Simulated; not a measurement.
# How fast states decay through CsK2IO

Aim: relax a made-up compound, CsK2IO, and see how good a tunnel barrier it would be. It is built by putting Cs for part of the K in the K3IO structure of space group Pm-3m, with the volume rescaled by atomic radii. The parent structure comes from the Materials Project.

Main program and level: unnamed code; PBE DFT, plane waves, PAW files, in the first sound run; inputs show where later runs differ.

Report form: the programs' logs are mostly left out.

The structure was built from a prototype and need not be the compound's stable phase.

### Step 1. The structure

The structure is tetragonal, space group P4/mmm (No. 123). The conventional cell has a = 5.469 Å, b = 5.469 Å, c = 5.469 Å, α = 90.00°, β = 90.00°, γ = 90.00°. Nearest to K lie 2 O at 2.73 Å and 4 Cs at 3.87 Å and 4 I at 3.87 Å and 4 K at 3.87 Å. Cs has 2 O at 2.73 Å and 8 K at 3.87 Å and 4 I at 3.87 Å nearest. Nearest to I lie 8 K at 3.87 Å and 4 Cs at 3.87 Å. Nearest to O lie 4 K at 2.73 Å and 2 Cs at 2.73 Å. It derives from K3IO. Cs for part of the K in the K3IO structure of space group Pm-3m. Farther neighbours and most contacts between anions are not listed.

### Step 2. Relaxing the new crystal

The substituted atoms don't fit the parent's cell, so cell and atoms relax together. A small smearing keeps the run stable in case the gap closes on the way.

Input file input.yaml:

```yaml
crystal:
  lattice:
    - [5.4692253824, 0.0, 0.0]
    - [0.0, 5.4692253824, 0.0]
    - [0.0, 0.0, 5.4692253824]
  atoms:
    - { symbol: K, position: [0.5, 0.0, 0.0] }
    - { symbol: Cs, position: [0.0, 0.0, 0.5] }
    - { symbol: K, position: [0.0, 0.5, 0.0] }
    - { symbol: I, position: [0.5, 0.5, 0.5] }
    - { symbol: O, position: [0.0, 0.0, 0.0] }
kpoints:
  mp_grid: { grid: [4, 4, 4] }
scf:
  occupations: { method: gaussian, width: 0.03 }
hamiltonian:
  xc: pbe
output:
  forces: true
  stress: true
relax:
  f_tol: 0.02
  max_steps: 60
  cell: {}
```

The run is started by

```bash
$ dft run input.yaml --threads 2 --pin off --max-ram 4096MiB --backend cpu --events-out ev --progress --plain --runs-dir out
```

Elapsed: 17 s, on 2 threads of Intel Xeon Platinum 8488C (Sapphire Rapids), shared host; peak memory 0.56 GiB; 32 s of CPU time.

Step by step:

```
step  energy less that of the first step (eV)  largest force component (eV/Å)  pressure (GPa)  volume (Å³)
   1                                   0.0000                          0.0000            1.50       163.60
   2                                  -0.1024                          0.0000            0.31       172.09
   3                                  -0.1121                          0.0000            0.05       174.47
   4                                  -0.1130                          0.0000            0.06       174.52
   5                                  -0.1129                          0.0000            0.01       174.97
  6*                                  -0.1248                          0.0000            0.10       174.97
   7                                  -0.1250                          0.0000            0.01       176.00
  8*                                  -0.1254                          0.0000            0.01       176.00
```

Relaxation steps marked * repeat the geometry before them on a plane-wave basis chosen anew for their cell, so energy and pressure can jump there.

Forces are held to the 16 operations that the run works with; a distortion that breaks them can't arise in this run.

```
conventional cell, symmetrised  before  after  change
                         a (Å)   5.469  5.458  -0.2 %
                         b (Å)   5.469  5.458  -0.2 %
                         c (Å)   5.469  5.908  +8.0 %
              volume (Å³/atom)   32.72  35.20  +7.6 %
```

The relaxed structure:

```cif
data_structure
_symmetry_space_group_name_H-M 'P 1'
_symmetry_Int_Tables_number 1
_cell_length_a 5.4579
_cell_length_b 5.4579
_cell_length_c 5.9082
_cell_angle_alpha 90.000
_cell_angle_beta 90.000
_cell_angle_gamma 90.000
_cell_volume 176.00
loop_
_atom_site_label
_atom_site_type_symbol
_atom_site_fract_x
_atom_site_fract_y
_atom_site_fract_z
_atom_site_occupancy
K1 K 0.50000 0.00000 0.00000 1
Cs2 Cs 0.00000 0.00000 0.50000 1
K3 K 0.00000 0.50000 0.00000 1
I4 I 0.50000 0.50000 0.50000 1
O5 O 0.00000 0.00000 0.00000 1
```

Numbers from this step:

```
free energy  : -16830.2610 eV
Fermi energy : 5.930 eV
pressure     : 0.01335 GPa
```

The largest force component on a free atom ends at 3.4e-29 eV/Å.

### Step 3. The bulk crystal and its band edges

The energy window and the wavevectors of the next steps follow from the band edges, so these are searched first, off the mesh as well.

Input file input.yaml:

```yaml
crystal:
  lattice:
    - [5.4579430071, 0.0, 0.0]
    - [0.0, 5.4579430071, 0.0]
    - [0.0, 0.0, 5.9082453181]
  atoms:
    - { symbol: K, position: [0.5, 0.0, 0.0] }
    - { symbol: Cs, position: [0.0, 0.0, 0.5] }
    - { symbol: K, position: [0.0, 0.5, 0.0] }
    - { symbol: I, position: [0.5, 0.5, 0.5] }
    - { symbol: O, position: [0.0, 0.0, 0.0] }
kpoints:
  mp_grid: { grid: [4, 4, 4] }
  band_path: { path: [VBM, CBM], npoints: 30 }
scf:
  occupations: { method: fixed }
hamiltonian:
  xc: pbe
output:
  eigenvalues: true
  write_potential: true
  write_density: true
  volumetric_format: npy
  elf: true
```

Elapsed: 7.7 s, on 2 threads; peak memory 0.52 GiB; 15 s of CPU time.

Numbers from this step:

```
free energy         : -16830.2611 eV
Fermi energy        : 5.680 eV
gap on the k-mesh   : 0.5001 eV
gap on path         : 0.5001 eV, by band count; negative where bands overlap
direct gap on path  : 0.5001 eV
edge places on path : 0, 0 1/A along the path
```

Levels at VBM (eV): -3.71, -3.47, -3.47, -0.44, -0.44, 0.00, 0.50, 1.30, 2.02, 2.96, 2.96.

Electrostatic potential energy in the ac plane at fractional y = 0.000, with atoms of K and Cs and O within 0.2 Å of it. With pseudopotentials it is smooth inside the atoms' cores, unlike the true potential.

Values in eV, 16 rows by 15 columns, each cell a mean:
```
-35 -19   7   9   5  -9 -32 -40 -39 -22  -1   8  10  -2 -30
 -6   5  10   9   6   0 -14 -25 -21  -7   3   8  10   9  -1
 10  10  10   9   7   4   1  -3  -2   2   6   8  10  10  10
  7   8   8   8   7   6   5   4   5   5   7   7   8   8   8
 -2   1   4   6   7   7   6   6   6   6   7   6   5   3  -1
-18 -14  -5   3   6   7   7   7   7   7   6   5   0 -10 -17
-18 -20 -15  -1   5   7   7   7   7   7   6   3  -7 -19 -19
-16 -18 -19  -5   4   6   7   8   7   7   6   2 -12 -20 -16
-16 -19 -18  -3   4   6   7   7   7   7   6   2 -10 -20 -17
-20 -19 -10   1   5   7   7   7   7   7   6   4  -3 -16 -20
-10  -6   1   5   6   7   7   7   7   7   7   6   3  -2  -9
  4   5   7   7   7   6   6   5   6   6   7   7   7   6   5
 10  10   9   9   7   5   3   2   2   4   6   8   9  10  10
  6  10  10   9   7   2  -6 -13 -10  -2   5   8  10  10   8
-24  -7   9   9   6  -5 -25 -36 -33 -16   1   8  10   5 -18
-40 -25   5   9   4 -12 -36 -40 -40 -26  -2   7  10  -7 -36
```
Columns run along a (5.5 Å; values clipped at the 3rd and 97th percentile), rows up along c (5.9 Å). Atoms in or near the plane, at fractional coordinates: K at (0.50, 0.00), Cs at (0.00, 0.50), O at (0.00, 0.00).

ELF in the ac plane at fractional y = 0.000, with atoms of K and Cs and O within 0.2 Å of it. It is the smooth field of the valence electrons, not physical close to the nuclei.

Ten even steps from '_' (0.01) to '@' (0.88), each cell a mean:
```
##@@%%::..%%@@%%@@@@++..++@@%%
@@%%**::..++@@@@@@%%--__==%%@@
++==--..__::**####==____::==++
......______..::..________....
****==::______________..--++**
@@@@@@**::____________==%%@@@@
==%%@@%%==__________..**@@@@**
__==@@@@++__________::##@@%%..
..**@@@@==__________::##@@%%--
%%@@@@##--__________..++@@@@@@
@@%%##==..____________::++%%%%
--::..__________________..::--
::::..______--++==::____..::::
%%##++::__==%%@@@@**..__--**##
%%@@##::..##@@@@@@@@==..++%%@@
==%%%%--::%%@@##%%@@++..++@@**
```
Columns run along a (5.5 Å), rows up along c (5.9 Å). Atoms in or near the plane, at fractional coordinates: K at (0.50, 0.00), Cs at (0.00, 0.50), O at (0.00, 0.00).

Valence density in the ac plane at fractional y = 0.000, with atoms of K and Cs and O within 0.2 Å of it. It is the smooth field of the valence electrons, not physical close to the nuclei.

Ten steps, logarithmic in the rise over the least value, from '0' (0.0 e/Å³) to '9' (6.8 e/Å³), each cell a mean:
```
975225888742368
653213677521246
332111344211123
221000111000112
432100000000133
554210000001355
565310000002455
255420000013564
455410000012565
655310000002456
543100000001244
321100000000122
221101222100122
542112565421234
864225788632357
985236888742369
```
Columns run along a (5.5 Å), rows up along c (5.9 Å). Atoms in or near the plane, at fractional coordinates: K at (0.50, 0.00), Cs at (0.00, 0.50), O at (0.00, 0.00).

The searched edges give 0.500 eV, as on the mesh.

### Step 4. Decaying states in the gap, plane (001)

This step: PBE DFT, plane waves, PAW files; complex bands by layer matching along the plane's normal.

The same crystal is laid in a cell whose first two vectors span the (001) plane (indices of the standard conventional cell, whose axes can be ordered otherwise than in the bulk input). At fixed energy and wavevector in the plane the solver finds all kz, real and complex. A few wavevectors are listed, (0, 0) and (0.5, 0) in units of the plane's reciprocal vectors; the slowest state needn't be among them.

Input file input.yaml:

```yaml
crystal:
  lattice:
    - [5.457943007, 0.0, 0.0]
    - [0.0, 5.457943007, 0.0]
    - [0.0, 0.0, 5.908245318]
  atoms:
    - { symbol: K, position: [0.5, 0.0, 0.0] }
    - { symbol: Cs, position: [0.0, 0.0, 0.5] }
    - { symbol: K, position: [0.0, 0.5, 0.0] }
    - { symbol: I, position: [0.5, 0.5, 0.5] }
    - { symbol: O, position: [0.0, 0.0, 0.0] }
kpoints:
  mp_grid: { grid: [4, 4, 4] }
scf:
  occupations: { method: fixed }
hamiltonian:
  xc: pbe
output:
  eigenvalues: true
  transmission:
    leads: [[0, 0]]
    kpoints: [[0.0, 0.0], [0.5, 0.0]]
    e_range: [-1.0, 1.5]
    de: 0.05
```

Elapsed: 24 s, on 2 threads; peak memory 0.9 GiB; 46 s of CPU time.

Numbers from this step:

```yaml
level_to_which_the_leads_are_filled: 0.2501 eV from the Fermi level
decay_constant_at_the_filling_level_zone_centre: 0.1021 Å⁻¹
decay_constant_at_the_filling_level_slowest_listed_point: 0.1021 Å⁻¹
```

K parallel (0, 0); values up to 1.5 1/Å, a degenerate pair printed once or twice; energies at which all values exceed this have no row. The Im kz of the slowest decaying states by energy, zero at the highest filled level on the SCF mesh:

```
energy (eV)  decay 1 (Å⁻¹)  decay 2 (Å⁻¹)  decay 3 (Å⁻¹)  decay 4 (Å⁻¹)
      -1.00         0.0835          0.335          0.517          0.677
      -0.90          0.329          0.466          0.664          0.758
      -0.80          0.322          0.403          0.651          0.747
      -0.70          0.314          0.316          0.638          0.735
      -0.60          0.159          0.306          0.624          0.723
      -0.50          0.297          0.610          0.710          0.878
      -0.40          0.163          0.288          0.595          0.697
      -0.30          0.278          0.278          0.580          0.684
      -0.20          0.268          0.334          0.564          0.671
      -0.10          0.258          0.370          0.548          0.658
       0.00         0.0093          0.248          0.394          0.530
       0.10         0.0818          0.240          0.411          0.512
       0.20          0.101          0.235          0.424          0.493
       0.30         0.0989          0.237          0.433          0.473
       0.40         0.0780          0.243          0.439          0.452
       0.50        0.00218          0.251          0.429          0.443
       0.60          0.260          0.404          0.445          0.551
       0.70          0.269          0.377          0.445          0.534
       0.80          0.277          0.347          0.444          0.516
       0.90          0.285          0.314          0.441          0.497
       1.00          0.274          0.291          0.438          0.478
       1.10          0.226          0.296          0.433          0.458
       1.20          0.160          0.300          0.427          0.438
       1.30          0.301          0.418          0.421          0.766
       1.40          0.299          0.399          0.413          0.746
       1.50          0.291          0.382          0.405          0.725
```

K parallel (0, 0). Re kz of states that move upwards against energy, zero at the highest filled level on the SCF mesh:

| energy (eV) | channel 1 (Å⁻¹) | channel 2 (Å⁻¹) | channel 3 (Å⁻¹) |
| --- | --- | --- | --- |
| -1.00 | - | - | - |
| -0.95 | - | - | - |
| -0.85 | -0.411 | - | - |
| -0.80 | -0.382 | - | - |
| -0.75 | -0.358 | - | - |
| -0.65 | -0.314 | - | - |
| -0.60 | -0.294 | - | - |
| -0.55 | -0.384 | -0.384 | -0.275 |
| -0.45 | -0.238 | -0.0970 | -0.0970 |
| -0.40 | -0.219 | - | - |
| -0.30 | -0.182 | - | - |
| -0.25 | -0.162 | - | - |
| -0.20 | -0.142 | - | - |
| -0.10 | -0.0947 | - | - |
| -0.05 | -0.0646 | - | - |
| 0.00 | - | - | - |
| 0.10 | - | - | - |
| 0.15 | - | - | - |
| 0.20 | - | - | - |
| 0.30 | - | - | - |
| 0.35 | - | - | - |
| 0.40 | - | - | - |
| 0.50 | - | - | - |
| 0.55 | 0.0605 | - | - |
| 0.60 | 0.0874 | - | - |
| 0.70 | 0.128 | - | - |
| 0.75 | 0.145 | - | - |
| 0.80 | 0.161 | - | - |
| 0.90 | 0.191 | - | - |
| 0.95 | 0.205 | - | - |
| 1.05 | 0.231 | - | - |
| 1.10 | 0.244 | - | - |
| 1.15 | 0.257 | - | - |
| 1.25 | 0.281 | - | - |
| 1.30 | 0.0347 | 0.294 | - |
| 1.35 | 0.124 | 0.306 | - |
| 1.45 | 0.215 | 0.330 | - |
| 1.50 | 0.250 | 0.343 | - |

K parallel (0.5, 0); values up to 1.5 1/Å, a degenerate pair printed once or twice; energies at which all values exceed this have no row. Im kz of the slowest decaying states against energy, zero at the highest filled level on the SCF mesh:

```
energy (eV)  decay 1 (Å⁻¹)  decay 2 (Å⁻¹)  decay 3 (Å⁻¹)  decay 4 (Å⁻¹)
      -1.00          0.289          0.491          0.616          0.897
      -0.90          0.364          0.436          0.613          0.885
      -0.80          0.364          0.399          0.609          0.873
      -0.70          0.250          0.422          0.605          0.861
      -0.60          0.438          0.601          0.849          0.904
      -0.50         0.0975          0.450          0.596          0.836
      -0.40          0.274          0.459          0.591          0.823
      -0.30          0.345          0.466          0.585          0.809
      -0.20          0.389          0.471          0.580          0.795
      -0.10          0.420          0.475          0.574          0.780
       0.00         0.0773          0.442          0.478          0.567
       0.10          0.125          0.460          0.481          0.560
       0.20          0.157          0.438          0.473          0.528
       0.30          0.181          0.413          0.483          0.546
       0.40          0.201          0.394          0.491          0.538
       0.50          0.217          0.377          0.496          0.529
       0.60          0.231          0.360          0.501          0.521
       0.70          0.244          0.344          0.503          0.511
       0.80          0.255          0.327          0.502          0.505
       0.90          0.264          0.310          0.491          0.505
       1.00          0.273          0.293          0.480          0.505
       1.10          0.274          0.281          0.469          0.503
       1.20          0.253          0.287          0.457          0.501
       1.30          0.231          0.293          0.444          0.498
       1.40          0.206          0.299          0.431          0.494
       1.50          0.178          0.304          0.416          0.490
```

At the listed wavevectors the last open channel is at -0.05 eV and the next at +0.55 eV on the grid. At +0.25 eV, the grid energy nearest the filling level (the middle of the gap on the SCF mesh), the slowest state at the listed wavevectors decays with κ = 0.102 Å⁻¹, its amplitude falling by e over 9.8 Å. Through 1 nm of this crystal that state's transmission falls by exp(−2 × 0.102 Å⁻¹ × 10 Å) = 0.13.

### Step 5. Complex bands, plane (100)

The same for the (100) plane, at (0, 0) and (0.5, 0), to see how the decay depends on direction.

input.yaml, the sections that differ from step 4:

```yaml
crystal:
  lattice:
    - [5.457943007, 0.0, 0.0]
    - [0.0, 5.908245318, 0.0]
    - [0.0, 0.0, 5.457943007]
  atoms:
    - { symbol: K, position: [0.0, 0.0, 0.5] }
    - { symbol: Cs, position: [0.0, 0.5, 0.0] }
    - { symbol: K, position: [0.5, 0.0, 0.0] }
    - { symbol: I, position: [0.5, 0.5, 0.5] }
    - { symbol: O, position: [0.0, 0.0, 0.0] }
# kpoints, scf, hamiltonian, output: as in step 4
```

Wall time 42 s (2 threads); peak memory 0.9 GiB; 64 s of CPU time.

A gap read on the k-mesh alone can miss the band edges.

This step gave:

```yaml
gap_on_the_k_mesh: 0.5002 eV
decay_constant_at_the_filling_level_zone_centre: 0.1408 Å⁻¹
decay_constant_at_the_filling_level_slowest_listed_point: 0.1408 Å⁻¹
```

K parallel (0, 0); values up to 1.5 1/Å, a degenerate pair printed once or twice; energies at which all values exceed this have no row. Table of Im kz of the slowest decaying states by energy, zero at the highest filled level on the SCF mesh:

| energy (eV) | decay 1 (Å⁻¹) | decay 2 (Å⁻¹) | decay 3 (Å⁻¹) | decay 4 (Å⁻¹) |
| --- | --- | --- | --- | --- |
| -1.00 | 0.324 | 0.518 | 0.535 | 0.683 |
| -0.90 | 0.321 | 0.519 | 0.525 | 0.634 |
| -0.75 | 0.315 | 0.509 | 0.523 | 0.538 |
| -0.60 | 0.310 | 0.370 | 0.493 | 0.529 |
| -0.50 | 0.306 | 0.482 | 0.536 | 0.625 |
| -0.40 | 0.0758 | 0.232 | 0.303 | 0.471 |
| -0.25 | 0.149 | 0.302 | 0.398 | 0.455 |
| -0.10 | 0.172 | 0.304 | 0.310 | 0.438 |
| 0.00 | 0.0369 | 0.173 | 0.307 | 0.427 |
| 0.10 | 0.165 | 0.309 | 0.365 | 0.417 |
| 0.25 | 0.141 | 0.307 | 0.404 | 0.454 |
| 0.40 | 0.0943 | 0.298 | 0.394 | 0.451 |
| 0.50 | 0.00306 | 0.287 | 0.387 | 0.448 |
| 0.60 | 0.273 | 0.380 | 0.444 | 0.506 |
| 0.75 | 0.246 | 0.368 | 0.437 | 0.499 |
| 0.90 | 0.212 | 0.351 | 0.428 | 0.495 |
| 1.00 | 0.185 | 0.337 | 0.422 | 0.494 |
| 1.10 | 0.151 | 0.322 | 0.415 | 0.494 |
| 1.25 | 0.0737 | 0.297 | 0.404 | 0.495 |
| 1.40 | 0.267 | 0.392 | 0.494 | 0.496 |
| 1.50 | 0.245 | 0.383 | 0.484 | 0.498 |

K parallel (0, 0). Re kz of states that move upwards against energy, zero at the highest filled level on the SCF mesh:

```csv
energy (eV),channel 1 (Å⁻¹),channel 2 (Å⁻¹)
-1.00,-0.459,-
-0.90,-0.369,-
-0.85,-0.334,-
-0.75,-0.270,-
-0.65,-0.208,-
-0.55,-0.142,-
-0.50,-0.424,-0.102
-0.40,-,-
-0.30,-,-
-0.20,-,-
-0.15,-,-
-0.05,-0.439,-
0.00,-,-
0.05,-,-
0.10,-,-
0.20,-,-
0.30,-,-
0.40,-,-
0.45,-,-
0.55,0.0699,-
0.65,0.125,-
0.70,0.146,-
0.80,0.184,-
0.90,0.218,-
1.00,0.251,-
1.05,0.267,-
1.15,0.298,-
1.25,0.329,-
1.35,0.0807,0.360
1.40,0.112,0.376
1.50,0.158,0.410
```

K parallel (0.5, 0); values up to 1.5 1/Å, a degenerate pair printed once or twice; energies at which all values exceed this have no row. Im kz of the slowest decaying states against energy, zero at the highest filled level on the SCF mesh:

| energy (eV) | decay 1 (Å⁻¹) | decay 2 (Å⁻¹) | decay 3 (Å⁻¹) | decay 4 (Å⁻¹) |
| --- | --- | --- | --- | --- |
| -1.00 | 0.444 | 0.499 | 0.755 | 0.824 |
| -0.90 | 0.501 | 0.526 | 0.756 | 0.812 |
| -0.75 | 0.503 | 0.575 | 0.756 | 0.795 |
| -0.60 | 0.505 | 0.600 | 0.756 | 0.778 |
| -0.50 | 0.0492 | 0.505 | 0.610 | 0.755 |
| -0.40 | 0.149 | 0.505 | 0.617 | 0.662 |
| -0.25 | 0.218 | 0.505 | 0.509 | 0.624 |
| -0.10 | 0.262 | 0.504 | 0.627 | 0.716 |
| 0.00 | 0.284 | 0.334 | 0.503 | 0.629 |
| 0.10 | 0.303 | 0.472 | 0.502 | 0.630 |
| 0.25 | 0.327 | 0.499 | 0.566 | 0.596 |
| 0.40 | 0.345 | 0.495 | 0.546 | 0.620 |
| 0.50 | 0.356 | 0.493 | 0.522 | 0.645 |
| 0.60 | 0.365 | 0.490 | 0.500 | 0.648 |
| 0.75 | 0.377 | 0.467 | 0.484 | 0.622 |
| 0.90 | 0.386 | 0.433 | 0.479 | 0.600 |
| 1.00 | 0.392 | 0.410 | 0.474 | 0.585 |
| 1.10 | 0.384 | 0.396 | 0.469 | 0.570 |
| 1.25 | 0.342 | 0.401 | 0.461 | 0.548 |
| 1.40 | 0.293 | 0.405 | 0.452 | 0.526 |
| 1.50 | 0.254 | 0.406 | 0.446 | 0.510 |

At the listed wavevectors the last open channel is at -0.05 eV and the next at +0.55 eV on the grid. At +0.25 eV, the grid energy nearest the filling level (the middle of the gap on the SCF mesh), the slowest state at the listed wavevectors decays with κ = 0.141 Å⁻¹, its amplitude falling by e over 7.1 Å; the first such run, plane (001), gave 0.102 Å⁻¹.

[end of part 1 of 2]

[Logs are printed without paths, hosts, clocks, repeated set-up lines and the standing remarks that a program may print on its own settings, such as how far it seeks lower states.]

[Hosts, paths, dates, database ids (printed as entryN), source tags and the programs' standing remarks are cut or masked in the printed files.]
